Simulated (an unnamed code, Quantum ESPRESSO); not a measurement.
# honeycomb AlN, 1 layer: response to a perpendicular field, part 2 of 5

Aim: how honeycomb AlN, 1 layer screens a field along its normal, and what the field does to its bands.

Quantum ESPRESSO 7.5; plane-wave DFT, RPBE, GBRV ultrasoft pseudopotentials made under PBE; geometry and cross-check by the unnamed code with PAW datasets.

So far. Step 2 (Relaxation with the unnamed code): Little changed from the start: no atom moved by 0.005 Å and no cell edge by 0.1 %.

## Step 3: Ground state: no field

The zero-field run is the reference. tefield and dipfield are on already, so that all runs share k-points and boundary.

Level of this step: plane-wave DFT, RPBE, GBRV ultrasoft pseudopotentials made under PBE (Quantum ESPRESSO 7.5). input_dft overrides the functional of the files.

Contents of f0.in:

```
&control
  prefix = 'f0'
  outdir = './out'
  pseudo_dir = './pseudo'
  calculation = 'scf'
  tprnfor = .true.
  tefield = .true.
  dipfield = .true.
/
&system
  ibrav = 0
  nat = 2
  ntyp = 2
  ecutwfc = 40
  ecutrho = 200
  input_dft = 'rpbe'
  occupations = 'smearing'
  smearing = 'fd'
  degauss = 0.004
  edir = 3
  emaxpos = 0.97
  eopreg = 0.04
  eamp = 0.0
/
&electrons
  conv_thr = 1e-09
  mixing_beta = 0.4
  electron_maxstep = 120
  mixing_mode = 'plain'
/
ATOMIC_SPECIES
  N   14.0070  n_pbe_v1.2.uspp.F.UPF
  Al  26.9815  al_pbe_v1.uspp.F.UPF
CELL_PARAMETERS angstrom
  3.12706298886493 0.00000000000000 0.00000000000000
  -1.56353149443247 2.70811598759113 -0.00000000000000
  0.00000000000000 -0.00000000000000 17.00000000000000
ATOMIC_POSITIONS crystal
  N   0.666666666667 0.333333333333 0.499999680562
  Al  0.333333333333 0.666666666667 0.500000319438
K_POINTS automatic
  12 12 1 0 0 0
```

Launch:

```
OMP_NUM_THREADS=1 mpirun -n 2 pw.x -nk 2 -in f0.in > f0.out
```

The log of the run:

```text
Program PWSCF v.7.5 starts
[citation notice left out]

     Parallel version (MPI & OpenMP), running on       2 processor cores
     Number of MPI processes:                 2
     Threads/MPI process:                     1

     MPI processes distributed on     1 nodes
[...]
Current dimensions of program PWSCF are:
     Max number of different atomic species (ntypx) = 10
     Max number of k-points (npk) =  40000
     Max angular momentum in pseudopotentials (lmaxx) =  4
     Presently no symmetry can be used with electric field

     IMPORTANT: XC functional enforced from input :
     Exchange-correlation= RPBE
                           (   1   4  44   4   0   0   0)
     Any further DFT definition will be discarded
     Please, verify this is what you really want

     K-points division:     npool     =       2
     Subspace diagonalization in iterative solution of the eigenvalue problem:
     a serial algorithm will be used

     G-vector sticks info
     --------------------
     sticks:   dense  smooth     PW     G-vecs:    dense   smooth      PW
     Sum         475     379    127                46303    33171    6537

     Using Slab Decomposition

     bravais-lattice index     =            0
     lattice parameter (alat)  =       5.9093  a.u.
     unit-cell volume          =     971.5148 (a.u.)^3
     number of atoms/cell      =            2
     number of atomic types    =            2
     number of electrons       =         8.00
     number of Kohn-Sham states=            8
     kinetic-energy cutoff     =      40.0000  Ry
     charge density cutoff     =     200.0000  Ry
     scf convergence threshold =      1.0E-09
     mixing beta               =       0.4000
     number of iterations used =            8  plain     mixing
     Exchange-correlation= RPBE
                           (   1   4  44   4   0   0   0)

     celldm(1)=   5.909293  celldm(2)=   0.000000  celldm(3)=   0.000000
     celldm(4)=   0.000000  celldm(5)=   0.000000  celldm(6)=   0.000000

     crystal axes: (cart. coord. in units of alat)
               a(1) = (   1.000000   0.000000   0.000000 )
               a(2) = (  -0.500000   0.866025  -0.000000 )
               a(3) = (   0.000000  -0.000000   5.436411 )

     reciprocal axes: (cart. coord. in units 2 pi/alat)
               b(1) = (  1.000000  0.577350  0.000000 )
               b(2) = ( -0.000000  1.154701  0.000000 )
               b(3) = ( -0.000000  0.000000  0.183945 )

     PseudoPot. # 1 for N  read from file:
     ./pseudo/n_pbe_v1.2.uspp.F.UPF
     Pseudo is Ultrasoft + core correction, Zval =  5.0
     Generated by new atomic code, or converted to UPF format
     Using radial grid of  729 points,  4 beta functions with:
                l(1) =   0
                l(2) =   0
                l(3) =   1
                l(4) =   1
     Q(r) pseudized with  8 coefficients,  rinner =    0.900   0.900   0.900

     PseudoPot. # 2 for Al read from file:
     ./pseudo/al_pbe_v1.uspp.F.UPF
     Pseudo is Ultrasoft + core correction, Zval =  3.0
     Generated by new atomic code, or converted to UPF format
     Using radial grid of  893 points,  3 beta functions with:
                l(1) =   0
                l(2) =   1
                l(3) =   2
     Q(r) pseudized with  8 coefficients,  rinner =    0.900   0.900   0.900
                                                       0.900   0.900

     atomic species   valence    mass     pseudopotential
     N                 5.00    14.00700     N ( 1.00)
     Al                3.00    26.98150     Al( 1.00)

     No symmetry found

   Cartesian axes

     site n.     atom                  positions (alat units)
         1        N      tau(   1) = (   0.5000000   0.2886751   2.7182038  )
         2        Al     tau(   2) = (  -0.0000000   0.5773503   2.7182073  )

     number of k points=    74  Fermi-Dirac smearing, width (Ry)=  0.0040
                       cart. coord. in units 2pi/alat
        k(    1) = (   0.0000000   0.0000000   0.0000000), wk =   0.0138889
        k(    2) = (   0.0000000   0.0962250   0.0000000), wk =   0.0277778
        k(    3) = (   0.0000000   0.1924501   0.0000000), wk =   0.0277778
        k(    4) = (   0.0000000   0.2886751   0.0000000), wk =   0.0277778
        k(    5) = (   0.0000000   0.3849002   0.0000000), wk =   0.0277778
        k(    6) = (   0.0000000   0.4811252   0.0000000), wk =   0.0277778
        k(    7) = (   0.0000000  -0.5773503   0.0000000), wk =   0.0138889
        k(    8) = (   0.0833333   0.0481125   0.0000000), wk =   0.0277778
        k(    9) = (   0.0833333   0.1443376   0.0000000), wk =   0.0277778
        k(   10) = (   0.0833333   0.2405626   0.0000000), wk =   0.0277778
[...]
k(   74) = (  -0.5000000  -0.8660254   0.0000000), wk =   0.0138889

     Dense  grid:    46303 G-vectors     FFT dimensions: (  27,  27, 150)

     Smooth grid:    33171 G-vectors     FFT dimensions: (  24,  24, 135)

     Initial potential from superposition of free atoms

     starting charge       7.9975, renormalised to       8.0000

     negative rho (up, down):  1.108E-04 0.000E+00

     Adding external electric field

     Computed dipole along edir(3) :
        Dipole               -0.0000 Ry au,         -0.0000 Debye
        Dipole field         -0.0000 Ry au,

        Potential amp.        0.0000 Ry
        Total length         30.8403 bohr

     Starting wfcs are    8 randomized atomic wfcs

     Self-consistent Calculation

     iteration #  1     ecut=    40.00 Ry     beta= 0.40
     Davidson diagonalization with overlap
     ethr =  1.00E-02,  avg # of iterations =  6.1

     negative rho (up, down):  1.114E-04 0.000E+00

     Adding external electric field

     Computed dipole along edir(3) :
        Dipole                0.0001 Ry au,          0.0001 Debye
        Dipole field          0.0000 Ry au,

        Potential amp.       -0.0000 Ry
        Total length         30.8403 bohr

     total energy              =     -26.77831073 Ry
     estimated scf accuracy    <       1.01991124 Ry

     iteration #  2     ecut=    40.00 Ry     beta= 0.40
[...]
negative rho (up, down):  1.518E-04 0.000E+00

[...]
Dipole                0.0000 Ry au,          0.0001 Debye
[...]
total energy              =     -27.01108525 Ry
     estimated scf accuracy    <       0.05532370 Ry

     iteration #  3     ecut=    40.00 Ry     beta= 0.40
[...]
negative rho (up, down):  2.674E-04 0.000E+00

[...]
Dipole               -0.0001 Ry au,         -0.0004 Debye
[...]
total energy              =     -27.01520912 Ry
     estimated scf accuracy    <       0.01097087 Ry

     iteration #  4     ecut=    40.00 Ry     beta= 0.40
[...]
negative rho (up, down):  2.479E-04 0.000E+00

[...]
Dipole               -0.0000 Ry au,         -0.0001 Debye
[...]
total energy              =     -27.01627634 Ry
     estimated scf accuracy    <       0.00159731 Ry

     iteration #  5     ecut=    40.00 Ry     beta= 0.40
[...]
negative rho (up, down):  2.485E-04 0.000E+00

[...]
Dipole               -0.0001 Ry au,         -0.0002 Debye
[...]
total energy              =     -27.01605572 Ry
     estimated scf accuracy    <       0.00046338 Ry

     iteration #  6     ecut=    40.00 Ry     beta= 0.40
[...]
negative rho (up, down):  2.546E-04 0.000E+00

[...]
Dipole                0.0000 Ry au,          0.0001 Debye
[...]
total energy              =     -27.01617906 Ry
     estimated scf accuracy    <       0.00010200 Ry

     iteration #  7     ecut=    40.00 Ry     beta= 0.40
[...]
c_bands:  1 eigenvalues not converged
[...]
negative rho (up, down):  2.600E-04 0.000E+00

[...]
Dipole               -0.0000 Ry au,         -0.0001 Debye
[...]
total energy              =     -27.01619045 Ry
     estimated scf accuracy    <       0.00000478 Ry

     iteration #  8     ecut=    40.00 Ry     beta= 0.40
[...]
negative rho (up, down):  2.631E-04 0.000E+00

[...]
Dipole                0.0000 Ry au,          0.0000 Debye
[...]
total energy              =     -27.01618993 Ry
     estimated scf accuracy    <       0.00000263 Ry

     iteration #  9     ecut=    40.00 Ry     beta= 0.40
[...]
negative rho (up, down):  2.649E-04 0.000E+00

[...]
Dipole                0.0000 Ry au,          0.0000 Debye
[...]
total energy              =     -27.01619036 Ry
     estimated scf accuracy    <       0.00000005 Ry

     iteration # 10     ecut=    40.00 Ry     beta= 0.40
[...]
negative rho (up, down):  2.658E-04 0.000E+00

[...]
Dipole                0.0000 Ry au,          0.0000 Debye
[...]
total energy              =     -27.01619039 Ry
     estimated scf accuracy    <          7.4E-09 Ry

     iteration # 11     ecut=    40.00 Ry     beta= 0.40
[...]
negative rho (up, down):  2.665E-04 0.000E+00

[...]
Dipole                0.0000 Ry au,          0.0000 Debye
[...]
total energy              =     -27.01619040 Ry
     estimated scf accuracy    <          2.7E-09 Ry

     iteration # 12     ecut=    40.00 Ry     beta= 0.40
[...]
negative rho (up, down):  2.675E-04 0.000E+00

[...]
Dipole                0.0000 Ry au,          0.0000 Debye
[...]
End of self-consistent calculation

          k = 0.0000 0.0000 0.0000 (  4091 PWs)   bands (ev):

   -17.0947  -5.6456  -4.0996  -4.0996  -0.4622   1.2863   1.5565   2.7895

          k = 0.0000 0.0962 0.0000 (  4101 PWs)   bands (ev):

   -17.0208  -5.5504  -4.4796  -4.1585  -0.2120   1.4025   1.7111   2.9780

          k = 0.0000 0.1925 0.0000 (  4122 PWs)   bands (ev):

   -16.8089  -5.3592  -5.2737  -4.3134   0.3687   1.7306   2.1586   3.3825

          k = 0.0000 0.2887 0.0000 (  4138 PWs)   bands (ev):

   -16.4919  -6.3808  -4.8464  -4.5123   1.1136   2.1658   2.8714   3.7744

          k = 0.0000 0.3849 0.0000 (  4134 PWs)   bands (ev):

   -16.1332  -7.3159  -4.6988  -4.3374   1.9359   2.3739   3.7997   4.3013

          k = 0.0000 0.4811 0.0000 (  4152 PWs)   bands (ev):

   -15.8347  -7.9846  -4.8283  -3.8830   2.1552   2.6015   4.5427   5.2688

[...]
the Fermi energy is    -1.7713 ev

!    total energy              =     -27.01619040 Ry
     estimated scf accuracy    <          3.3E-12 Ry
     smearing contrib. (-TS)   =      -0.00000000 Ry
     internal energy E=F+TS    =     -27.01619040 Ry

     The total energy is F=E-TS. E is the sum of the following terms:
     one-electron contribution =    -116.88848629 Ry
     hartree contribution      =      60.56814412 Ry
     xc contribution           =      -9.81968902 Ry
     ewald contribution        =      39.12384079 Ry
     electric field correction =       0.00000000 Ry

     convergence has been achieved in  12 iterations

     negative rho (up, down):  2.675E-04 0.000E+00

     Forces acting on atoms (cartesian axes, Ry/au):

     atom    1 type  1   force =     0.00000001    0.00000001    0.00000244
     atom    2 type  2   force =    -0.00000001   -0.00000001   -0.00000244

     Total force =     0.000003     Total SCF correction =     0.000001
     SCF correction compared to forces is large: reduce conv_thr to get better values

[...]
=------------------------------------------------------------------------------=
   JOB DONE.
=------------------------------------------------------------------------------=
[...]
```

This step gave:

```
free energy                          : -367.5740 eV
Fermi energy                         : -1.771 eV
dipole along the normal              : 0 e·Å
valence top, on the run's zero       : -3.401 eV
conduction bottom, on the run's zero : -0.4622 eV
gap by band count                    : 2.939 eV
```

The run needed 12 iterations to bring the estimated error under 1e-09 Ry.

## Step 4: Electrostatic potential

plot_num = 11 writes the bare and Hartree potential. It leaves out exchange and correlation, which fade slowly, so it flattens close to the surface.

Contents of f0.pot.in:

```
&inputpp
  prefix = 'f0'
  outdir = './out'
  filplot = 'f0.pot.dat'
  plot_num = 11
/
```

Launch:

```
OMP_NUM_THREADS=1 mpirun -n 2 pp.x -in f0.pot.in > f0.pot.out
```

Numbers from this step:

```
slope of the potential above                                          : 3.40e-5 eV/Å
upper vacuum line continued to the top atoms, over the valence top    : 5.190 eV
slope of the potential below                                          : -2.93e-5 eV/Å
lower vacuum line continued to the bottom atoms, over the valence top : 5.191 eV
vacuum level at the upper face over the valence top of the mesh       : 5.191 eV
vacuum level at the lower face over the valence top of the mesh       : 5.191 eV
```

The vacuum is flat to 0.1 meV/Å, so its level is well defined. Inside the slab the curve depends on the local part of the pseudopotentials; only the vacuum level has a meaning of its own.

(Continued in part 3 of 5.)

[Logs are printed without paths, hosts, clocks, repeated set-up lines and the standing remarks that a program may print on its own settings, such as how far it seeks lower states.]

[Hosts, paths, dates, database ids (printed as entryN), source tags and the programs' standing remarks are cut or masked in the printed files.]

[Maps of the electrostatic potential energy from the unnamed code leave out the sawtooth potential of an applied field or a dipole correction, so their vacuum need not be flat; planar profiles and work functions include it.]
